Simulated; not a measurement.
# Pt(100) / 4 layers LiH / Pd(100) under bias, part 2 of 2

Aim: the current through Pt(100) / 4 layers LiH / Pd(100) against voltage, with the density solved under bias.

unnamed code; plane-wave DFT, PBE+D3(BJ), PAW files; relaxation of a short slab with its lowest layers held; PAW set soft_1 (the session's first sound run).

So far. Step 2 (Relaxing the junction's middle): The largest force component on a free atom ends at 0.0063 eV/Å, under the tolerance of 0.03, after 8 steps.

## Step 3: The bias sweep

Bulk layers are now laid under and over the relaxed middle, so that the leads repeat exactly. The density is solved on a 7×7 mesh with one point along the slab's normal, since vacuum closes the cell; the transmission takes a finer 20×20 mesh, because tunnelling weighs small parts of the zone. The current is taken at 300 K, and the energy step of 0.036 eV resolves that Fermi function; the density is filled with the wider smearing of 0.1 eV, which the coarser mesh needs. The outer part of each lead acts as a reservoir. Both signs of the bias are run because the two electrodes differ.

This step: plane-wave DFT, PBE, PAW files; density and current solved under bias between two reservoirs (Landauer), middle relaxed in a short slab, bulk layers laid on; PAW set soft_1.

System of this step: Pt(100) / 4 layers LiH / Pd(100). The cell holds 33 atoms: 13 Pt, 4 H, 4 Li and 12 Pd. Its edges and angles: a = 2.773 Å, b = 2.773 Å, c = 67.962 Å, α = 90.0°, β = 90.0°, γ = 90.0°. It derives from LiH and Pd and Pt. Regions: left lead, 13 atoms (13 Pt); barrier, 8 atoms (4 H and 4 Li); right lead, 12 atoms (12 Pd). Vacuum lies along c.

Input file input.yaml:

```yaml
crystal:
  lattice:
    - [2.7731313745, 0.0, 0.0]
    - [0.0, 2.7731313745, 0.0]
    - [0.0, 0.0, 67.9618585209]
  atoms:
    - { symbol: Pt, position: [0.0, 0.0, 0.102998949] }
    - { symbol: Pt, position: [0.5, 0.5, 0.1318518974] }
    - { symbol: Pt, position: [0.0, 0.0, 0.1607048459] }
    - { symbol: Pt, position: [0.5, 0.5, 0.1895577943] }
    - { symbol: Pt, position: [0.0, 0.0, 0.2184107428] }
    - { symbol: Pt, position: [0.5, 0.5, 0.2472636912] }
    - { symbol: Pt, position: [0.0, 0.0, 0.2761166397] }
    - { symbol: Pt, position: [0.5, 0.5, 0.3049695881] }
    - { symbol: Pt, position: [0.0, 0.0, 0.3338225365] }
    - { symbol: Pt, position: [0.5, 0.5, 0.362675485] }
    - { symbol: Pt, position: [0.0, 0.0, 0.3915284334] }
    - { symbol: Pt, position: [0.5, 0.5, 0.4206431168] }
    - { symbol: Pt, position: [0.0, 0.0, 0.4508626245] }
    - { symbol: H, position: [0.0, 0.0, 0.4754926528] }
    - { symbol: Li, position: [0.5, 0.5, 0.4751698275] }
    - { symbol: H, position: [0.5, 0.5, 0.5036483833] }
    - { symbol: Li, position: [0.0, 0.0, 0.5048388901] }
    - { symbol: H, position: [0.0, 0.0, 0.5326474631] }
    - { symbol: Li, position: [0.5, 0.5, 0.5327564298] }
    - { symbol: H, position: [0.5, 0.5, 0.5610117987] }
    - { symbol: Li, position: [0.0, 0.0, 0.5618296939] }
    - { symbol: Pd, position: [0.5, 0.5, 0.5862850121] }
    - { symbol: Pd, position: [0.0, 0.0, 0.6154768795] }
    - { symbol: Pd, position: [0.5, 0.5, 0.6436292966] }
    - { symbol: Pd, position: [0.0, 0.0, 0.6717817138] }
    - { symbol: Pd, position: [0.5, 0.5, 0.6999341309] }
    - { symbol: Pd, position: [0.0, 0.0, 0.7280865481] }
    - { symbol: Pd, position: [0.5, 0.5, 0.7562389652] }
    - { symbol: Pd, position: [0.0, 0.0, 0.7843913824] }
    - { symbol: Pd, position: [0.5, 0.5, 0.8125437995] }
    - { symbol: Pd, position: [0.0, 0.0, 0.8406962167] }
    - { symbol: Pd, position: [0.5, 0.5, 0.8688486338] }
    - { symbol: Pd, position: [0.0, 0.0, 0.897001051] }
kpoints:
  mp_grid: { grid: [7, 7, 1] }
hamiltonian:
  xc: pbe
  pseudopotentials: { kind: paw, paw: { folder: soft_1 } }
scf:
  occupations: { method: fermi_dirac, width: 0.1 }
  max_iter: 80
output:
  current_voltage:
    leads: [[4, 6], [27, 29]]
    bias: [0.5, -0.5, 1.0, -1.0]
    kmesh: [20, 20]
    de: 0.036
    electrode_ends: [12, 21]
  write_potential: true
  write_density: true
  volumetric_format: npy
  elf: true
```

Started as:

```bash
> dft run input.yaml --threads 4 --pin off --max-ram 15360MiB --backend cpu --events-out ev --progress --plain --runs-dir out
```

Numbers of over 12 decimals in the logs are rounded to 6 here.

Output:

```text
[...]
Crystal: 33 atoms, lattice volume = 522.644 Å³
Basis set: ecut = 420 eV, 10399 PW (Γ)
Bands: 280, of which v1, the nominal top of the filled ones, is band 233 counted from 1 (232 counted from 0)
Symmetry: 8 space group operations
[...]
k-points: 10 of 49
[...]
SCF iter   1: F=—  HF=-247433.042599 eV  |F-HF|=—  |Δ(HF+E_count)|=         —  Δρ=2.14e-1  dr2=2.85e4  ethr=3.10e-3  ⟨swp⟩=7.4  Hψ=11478  notcnv=0  defer=57
[...]
SCF iter  16: F=-247380.492555 eV  HF=-247380.492555 eV  |F-HF|=6.40e-8  |Δ(HF+E_count)|=   1.25e-8  Δρ=2.20e-6  dr2=6.99e-8  ethr=2.15e-11  ⟨swp⟩=12.5  Hψ=12349  notcnv=0
SCF 1 converged in 16 iterations: F = -247380.492555 eV  dr2 = 6.99e-8
[...]
bias +0 V, iteration  1: dr2 3.69e-1 eV, mean Fermi level 14.8959 eV
bias +0 V, iteration  2: dr2 3.09e-2 eV, mean Fermi level 14.8930 eV
bias +0 V, iteration  3: dr2 1.66e-2 eV, mean Fermi level 14.8973 eV
bias +0 V, iteration  4: dr2 1.43e-3 eV, mean Fermi level 14.8954 eV
bias +0 V, iteration  5: dr2 8.77e-4 eV, mean Fermi level 14.8964 eV
bias +0 V, iteration  6: dr2 4.95e-5 eV, mean Fermi level 14.8959 eV
bias +0 V, iteration  7: dr2 2.05e-5 eV, mean Fermi level 14.8961 eV
bias +0 V, iteration  8: dr2 1.92e-5 eV, mean Fermi level 14.8959 eV
bias +0 V, iteration  9: dr2 6.68e-7 eV, mean Fermi level 14.8960 eV
bias +0 V, iteration 10: dr2 1.89e-7 eV, mean Fermi level 14.8960 eV
bias +0 V, iteration 11: dr2 9.70e-8 eV, mean Fermi level 14.8960 eV
bias +0.5 V, iteration  1: dr2 2.84e3 eV, mean Fermi level 14.9443 eV
bias +0.5 V, iteration  2: dr2 2.95e2 eV, mean Fermi level 14.8913 eV
bias +0.5 V, iteration  3: dr2 8.60e0 eV, mean Fermi level 14.8878 eV
bias +0.5 V, iteration  4: dr2 1.90e-1 eV, mean Fermi level 14.8879 eV
bias +0.5 V, iteration  5: dr2 1.32e-1 eV, mean Fermi level 14.8861 eV
bias +0.5 V, iteration  6: dr2 1.30e-3 eV, mean Fermi level 14.8864 eV
bias +0.5 V, iteration  7: dr2 9.52e-4 eV, mean Fermi level 14.8862 eV
bias +0.5 V, iteration  8: dr2 1.19e-4 eV, mean Fermi level 14.8866 eV
bias +0.5 V, iteration  9: dr2 2.88e-5 eV, mean Fermi level 14.8864 eV
bias +0.5 V, iteration 10: dr2 8.22e-6 eV, mean Fermi level 14.8864 eV
bias +0.5 V, iteration 11: dr2 8.37e-7 eV, mean Fermi level 14.8864 eV
bias +0.5 V, iteration 12: dr2 2.50e-7 eV, mean Fermi level 14.8864 eV
bias +0.5 V, iteration 13: dr2 2.25e-8 eV, mean Fermi level 14.8864 eV
bias -0.5 V, iteration  1: dr2 4.83e-3 eV, mean Fermi level 14.9069 eV
bias -0.5 V, iteration  2: dr2 2.08e-3 eV, mean Fermi level 14.9045 eV
bias -0.5 V, iteration  3: dr2 2.89e-4 eV, mean Fermi level 14.9060 eV
bias -0.5 V, iteration  4: dr2 3.17e-5 eV, mean Fermi level 14.9053 eV
bias -0.5 V, iteration  5: dr2 2.45e-5 eV, mean Fermi level 14.9054 eV
bias -0.5 V, iteration  6: dr2 4.16e-6 eV, mean Fermi level 14.9052 eV
bias -0.5 V, iteration  7: dr2 5.53e-7 eV, mean Fermi level 14.9053 eV
bias -0.5 V, iteration  8: dr2 3.11e-7 eV, mean Fermi level 14.9052 eV
bias -0.5 V, iteration  9: dr2 4.39e-8 eV, mean Fermi level 14.9053 eV
bias +1 V, iteration  1: dr2 2.91e-2 eV, mean Fermi level 14.8770 eV
bias +1 V, iteration  2: dr2 2.52e-1 eV, mean Fermi level 14.8765 eV
bias +1 V, iteration  3: dr2 5.42e-2 eV, mean Fermi level 14.8762 eV
bias +1 V, iteration  4: dr2 6.66e-4 eV, mean Fermi level 14.8766 eV
bias +1 V, iteration  5: dr2 1.05e-3 eV, mean Fermi level 14.8754 eV
bias +1 V, iteration  6: dr2 1.57e-4 eV, mean Fermi level 14.8755 eV
bias +1 V, iteration  7: dr2 8.65e-5 eV, mean Fermi level 14.8754 eV
[...]
bias -1 V, iteration  1: dr2 9.77e-2 eV, mean Fermi level 14.9196 eV
bias -1 V, iteration  2: dr2 2.74e-2 eV, mean Fermi level 14.9147 eV
bias -1 V, iteration  3: dr2 5.59e-3 eV, mean Fermi level 14.9172 eV
bias -1 V, iteration  4: dr2 1.55e-3 eV, mean Fermi level 14.9151 eV
bias -1 V, iteration  5: dr2 3.80e-4 eV, mean Fermi level 14.9147 eV
bias -1 V, iteration  6: dr2 2.56e-4 eV, mean Fermi level 14.9140 eV
bias -1 V, iteration  7: dr2 3.38e-5 eV, mean Fermi level 14.9139 eV
bias -1 V, iteration  8: dr2 5.32e-6 eV, mean Fermi level 14.9139 eV
bias -1 V, iteration  9: dr2 2.73e-6 eV, mean Fermi level 14.9140 eV
bias -1 V, iteration 10: dr2 7.84e-7 eV, mean Fermi level 14.9140 eV
bias -1 V, iteration 11: dr2 1.06e-7 eV, mean Fermi level 14.9139 eV
bias -1 V, iteration 12: dr2 2.97e-8 eV, mean Fermi level 14.9139 eV
transmission: 330 of 3300 steps passed
transmission: 663 of 3300 steps passed
[...]
transmission: 3366 of 3366 steps passed
WARN: The output density's exchange-correlation potential varies sharply where the density is thin. Do not read a vacuum level from v_tot or v_xc, or from such a field of the output density. On a cell that repeats whose density bears no net charge and no dipole along the vacuum's axis use v_es (v_loc + v_h of the components); under efield.dipole_correction with no amplitude use v_es + v_field, which holds any externa [...]
SCF converged after 16 iterations
Free energy (F): -247380.492555 eV
[...]
Internal energy: -247379.032996 eV  (E = F + TS)
E sigma→0 (E₀):  -247379.762776 eV
Entropy (-TS):   -1.459560 eV (-44.229 meV/atom)
Fermi energy:    14.889642 eV
[...]
--- Band table (eV; the first three rows and the last of 10) ---
  k-point 0: bands = [... 229 lower, 14.4000, 14.4292, 14.5498, 14.5923, 14.6634, 14.6634, 14.6784, 14.7305, ... 43 higher]
  k-point 1: bands = [... 229 lower, 14.1893, 14.2684, 14.3487, 14.3968, 14.4037, 14.4175, 14.5492, 14.5908, ... 43 higher]
  k-point 2: bands = [... 229 lower, 14.2589, 14.4607, 14.4986, 14.6179, 14.6368, 14.6730, 14.7185, 14.7197, ... 43 higher]
  k-point 9: bands = [... 229 lower, 15.2129, 15.2431, 15.2436, 15.5129, 15.8098, 16.1575, 16.5933, 17.0740, ... 43 higher]
--- Current–voltage curve ---
  leads      : [4, 6] from 7.00 to 26.61 and [27, 29] from 41.83 to 60.96 Å, reservoirs outside 19.48 and 48.79
  electrodes : end at 30.64 and 39.85 Å
  density    : 320 bands, filled at a thermal energy of 1.000e-1 eV; current at 300 K
  bias (V)   current (A)   every other point   every other energy   edges, levels   drop (V)   electrons moved   misfit (meV)   iterations
        +0      0.0000e0            0.0000e0             0.0000e0        0.0000e0     +0.000            0.00e0           48.3   11
      +0.5     2.2446e-6           2.2679e-6            2.2455e-6       2.7537e-9     +0.493           4.35e-3           48.8   13
      -0.5    -2.4695e-6          -2.4736e-6           -2.4724e-6       2.8105e-8     -0.492          -4.49e-3           49.4   9
        +1     4.4573e-6           4.4592e-6            4.4579e-6       2.8461e-9     +0.987           8.45e-3           49.1   14
        -1    -5.2074e-6          -5.2194e-6           -5.2071e-6       3.0077e-8     -0.982          -9.22e-3           51.0   12
  At 0 V the conductance is 4.6665e-6 S, 6.0681e13 S/m².
```

The job ended after 35 min (4 threads of Arm Neoverse V2, shared host; peak memory 4.4 GiB).

The column dr2 measures how far the density is from self-consistency, as an energy; F and HF (Harris–Foulkes) agree once it is small.

This step gave:

```yaml
free_energy: -247380.4926 eV
energy_at_zero_smearing: -247379.7628 eV
fermi_energy: 14.89 eV
conductance_at_0_v: 6.07e13 S/m²
conductance_at_0_v_per_cell: 0.06023 G₀
current_at_0p5_v: 2.24e-6 A
voltage_drop_at_0p5_v: 0.4935 V
current_at_minus_0p5_v: -2.47e-6 A
voltage_drop_at_minus_0p5_v: -0.4924 V
current_at_1_v: 4.46e-6 A
voltage_drop_at_1_v: 0.9871 V
current_at_minus_1_v: -5.21e-6 A
voltage_drop_at_minus_1_v: -0.9822 V
cell_area: 7.690 Å²
i_v_at_the_lowest_positive_bias_per_cell: 0.05794 G₀
```

Cell area 7.690 Å². The current through one cell, I by bias:

```
bias (V)  current through one cell, I (μA)
  -1.000                             -5.21
  -0.500                             -2.47
   0.000                                 0
   0.500                              2.24
   1.000                              4.46
```

Curves for up to five of the biases; the window between the two Fermi levels is ±V/2. Table of transmission per spin, zone mean by energy, zero at the mean Fermi level; read off at these points:

```
energy (eV)     0 V   0.5 V  -0.5 V     1 V    -1 V
     -0.792       -       -       -  0.0266  0.0279
     -0.720       -       -       -  0.0274  0.0248
     -0.648       -       -       -  0.0290  0.0262
     -0.540       -  0.0367  0.0378  0.0329  0.0379
     -0.468       -  0.0375  0.0406  0.0371  0.0422
     -0.396       -  0.0374  0.0428  0.0389  0.0419
     -0.324       -  0.0426  0.0491  0.0409  0.0465
     -0.252  0.0476  0.0456  0.0502  0.0447  0.0499
     -0.144  0.0513  0.0493  0.0563  0.0487  0.0558
     -0.072  0.0568  0.0533  0.0579  0.0512  0.0638
      0.000  0.0596  0.0579  0.0634  0.0553  0.0666
      0.072  0.0646  0.0610  0.0655  0.0593  0.0635
      0.144  0.0700  0.0663  0.0694  0.0596  0.0757
      0.252  0.0789  0.0738  0.0814  0.0702  0.0832
      0.324       -  0.0799  0.0869  0.0746  0.0872
      0.396       -  0.0863  0.0935  0.0806  0.0892
      0.468       -  0.0931  0.0998  0.0860   0.100
      0.540       -  0.0999   0.107  0.0934   0.107
      0.648       -       -       -   0.105   0.111
      0.720       -       -       -   0.112   0.123
      0.792       -       -       -   0.120   0.130
```

Table of open channels of the leads at 0 V, zone mean by energy, zero at the Fermi level:

```csv
energy (eV),channels left,channels right
-0.288,2.32,2.34
-0.252,2.35,2.38
-0.216,2.39,2.51
-0.180,2.44,2.55
-0.144,2.35,2.39
-0.108,2.32,2.15
-0.072,2.26,1.93
-0.036,2.02,1.74
0.000,1.90,1.46
0.036,1.81,1.18
0.072,1.67,1.15
0.108,1.58,1.08
0.144,1.49,1.05
0.180,1.35,0.995
0.216,1.34,0.912
0.252,1.31,0.843
0.288,1.16,0.718
```

Hartree potential energy less that at 0 V, planar mean against z:

```csv
z (Å),0.5 V (eV),-0.5 V (eV),1 V (eV),-1 V (eV)
2.5,0.104,-0.105,0.210,-0.210
5.0,0.214,-0.215,0.428,-0.429
7.5,0.240,-0.241,0.478,-0.481
10.0,0.240,-0.240,0.479,-0.481
12.5,0.240,-0.240,0.478,-0.480
15.0,0.239,-0.239,0.476,-0.479
17.5,0.236,-0.237,0.470,-0.473
20.0,0.236,-0.236,0.471,-0.471
22.5,0.238,-0.239,0.475,-0.478
25.0,0.238,-0.238,0.475,-0.477
27.5,0.236,-0.236,0.470,-0.473
30.0,0.240,-0.241,0.479,-0.482
32.5,0.209,-0.206,0.421,-0.407
35.0,0.0232,-0.0143,0.0575,-0.0161
37.5,-0.193,0.197,-0.381,0.398
40.0,-0.261,0.260,-0.525,0.518
42.5,-0.255,0.254,-0.513,0.505
45.0,-0.256,0.255,-0.513,0.508
47.5,-0.257,0.257,-0.517,0.511
50.0,-0.256,0.254,-0.514,0.507
52.5,-0.255,0.255,-0.512,0.508
55.0,-0.258,0.258,-0.518,0.516
57.5,-0.259,0.259,-0.519,0.517
60.0,-0.259,0.259,-0.520,0.516
62.5,-0.248,0.248,-0.494,0.495
65.0,-0.145,0.144,-0.286,0.288
67.5,-0.0310,0.0302,-0.0589,0.0598
```

Electrostatic potential energy in the ca plane at fractional y = 0.000, with atoms of Pt and H and Li and Pd within 0.2 Å of it. With pseudopotentials it is smooth inside the atoms' cores, unlike the true potential.

Ten even steps from '0' (-53 eV) to '9' (18 eV), each cell a mean:
```
99996100279999971001686799754799768997458999
99998422589999985225899999877899999998789999
99999877899999998778999999999999999999999999
99999999999999999999999999999999999999999999
99999988999999999889999999999999999999999999
99998644699999996446899999988999999999889999
99997200379999973002787899866799889997668999
99996000169999961001574699743689648986347999
```
Columns run along c (16.0 Å, from fractional 0.36 to 0.59 of the cell; values clipped at the 3rd and 97th percentile), rows up along a (2.8 Å). Atoms in or near the plane, at fractional coordinates: Pt at (0.39, 0.00), Pt at (0.45, 0.00), H at (0.48, 0.00), Li at (0.50, 0.00), H at (0.53, 0.00), Li at (0.56, 0.00).

ELF in the ca plane at fractional y = 0.000, with atoms of Pt and H and Li and Pd within 0.2 Å of it. It is the smooth field of the valence electrons, not physical close to the nuclei.

Ten even steps from '0' (0.33 × 1e-1) to '9' (9.99 × 1e-1), each cell a mean:
```
42111135555321111245553599830572089998117600
22111223444221112234443478610010069996100001
22222222332222222222332334200000025652000011
22222222222222222222222211000100001110001112
22222222222222222222222222100000012321000112
22111223443221122233432366410000058985000001
32111124555321111245553489820241089998103300
42111135555421111245553599930794089999129810
```
Columns run along c (16.0 Å, from fractional 0.35 to 0.58 of the cell), rows up along a (2.8 Å). Atoms in or near the plane, at fractional coordinates: Pt at (0.39, 0.00), Pt at (0.45, 0.00), H at (0.48, 0.00), Li at (0.50, 0.00), H at (0.53, 0.00), Li at (0.56, 0.00).

Valence density in the ca plane at fractional y = 0.000, with atoms of Pt and H and Li and Pd within 0.2 Å of it. It is the smooth field of the valence electrons, not physical close to the nuclei.

Values in e/Å³, 5 rows by 16 columns, each cell a mean:
```
 3  1  0  2  0  1  0  2  0  0  6  5  0  0  7  3
 1  0  0  0  0  0  0  0  0  0  1  1  0  0  1  1
 0  0  0  0  0  0  0  0  0  0  0  0  0  0  0  0
 1  0  0  0  0  0  0  0  0  0  2  2  0  0  2  1
 4  1  0  4  0  1  0  4  0  0  8  7  0  0 10  4
```
Columns run along c (16.0 Å, from fractional 0.46 to 0.69 of the cell), rows up along a (2.8 Å). Atoms in or near the plane, at fractional coordinates: H at (0.48, 0.00), Li at (0.50, 0.00), H at (0.53, 0.00), Li at (0.56, 0.00), Pd at (0.62, 0.00), Pd at (0.67, 0.00).

The biased cycles converged, and the potential of a lead differs from one period to the next by at most 51 meV, more than the few hundredths of an eV wanted.

By hand: at 1 V the transmission averages 0.0574 per spin between −V/2 and V/2, so I ≈ G0 T V = 7.748×10⁻⁵ S × 0.0574 × 1 V = 4.4e-6 A, against 4.5e-6 A from the program's sum.

## Step 4: Differences of the sweep

This step: plane-wave DFT, PBE, PAW files; density and current solved under bias between two reservoirs (Landauer), differences of the sweep; PAW set soft_1.

dI/dV by differences against bias:

```
bias (V)  dI/dV by differences (G0 a cell)
  -0.750                            0.0707
  -0.250                            0.0637
   0.250                            0.0579
   0.750                            0.0571
```

Rectification, by row:

```csv
|V| (V),I(+V) / |I(-V)|
0.5,0.9089
1,0.856
```

## Step 5: What came out

- conductance at 0 V: 6.1e13 S/m²
- current density at -1 V: -6.77e13 A/m²
- current density at -0.5 V: -3.21e13 A/m²
- current density at 0.5 V: 2.92e13 A/m²
- current density at 1 V: 5.80e13 A/m²
- voltage drop at 1 V: 0.987 V

In words: The junction passes 5.8e13 A/m² at 1 V and has a conductance of 6.1e13 S/m² at 0 V. With 0.060 G0 per surface cell the junction lies between tunnelling and contact. 98.7 % of the bias falls between the cuts in the two leads at 1 V, the rest at the reservoirs. From 0.5 to 1 V in size, I/V changes by a factor of 0.99 on the positive branch (near linear) and 1.1 on the negative one (near linear). At ±1 V the current is 1.2 times larger when the upper lead has the higher Fermi level, and the half mesh gives the same sense (1.2). The leads' potential fails to repeat by up to 51 meV, more than the few hundredths of an eV wanted. On every other k-point the current differs by up to 1.0 % (at 0.5 V), a sign, though no proof, that the mesh serves. A semilocal functional makes the barrier's gap too small, which is expected to leave the current too high. Spin-orbit coupling is left out, which matters for Pt. The LiH is strained by -3.9 % in plane. Pd(100) is stretched by 0.82 % in plane to fit Pt(100), at its own atomic volume.

[Logs are printed without paths, hosts, clocks, repeated set-up lines and the standing remarks that a program may print on its own settings, such as how far it seeks lower states.]

[Hosts, paths, dates, database ids (printed as entryN), source tags and the programs' standing remarks are cut or masked in the printed files.]
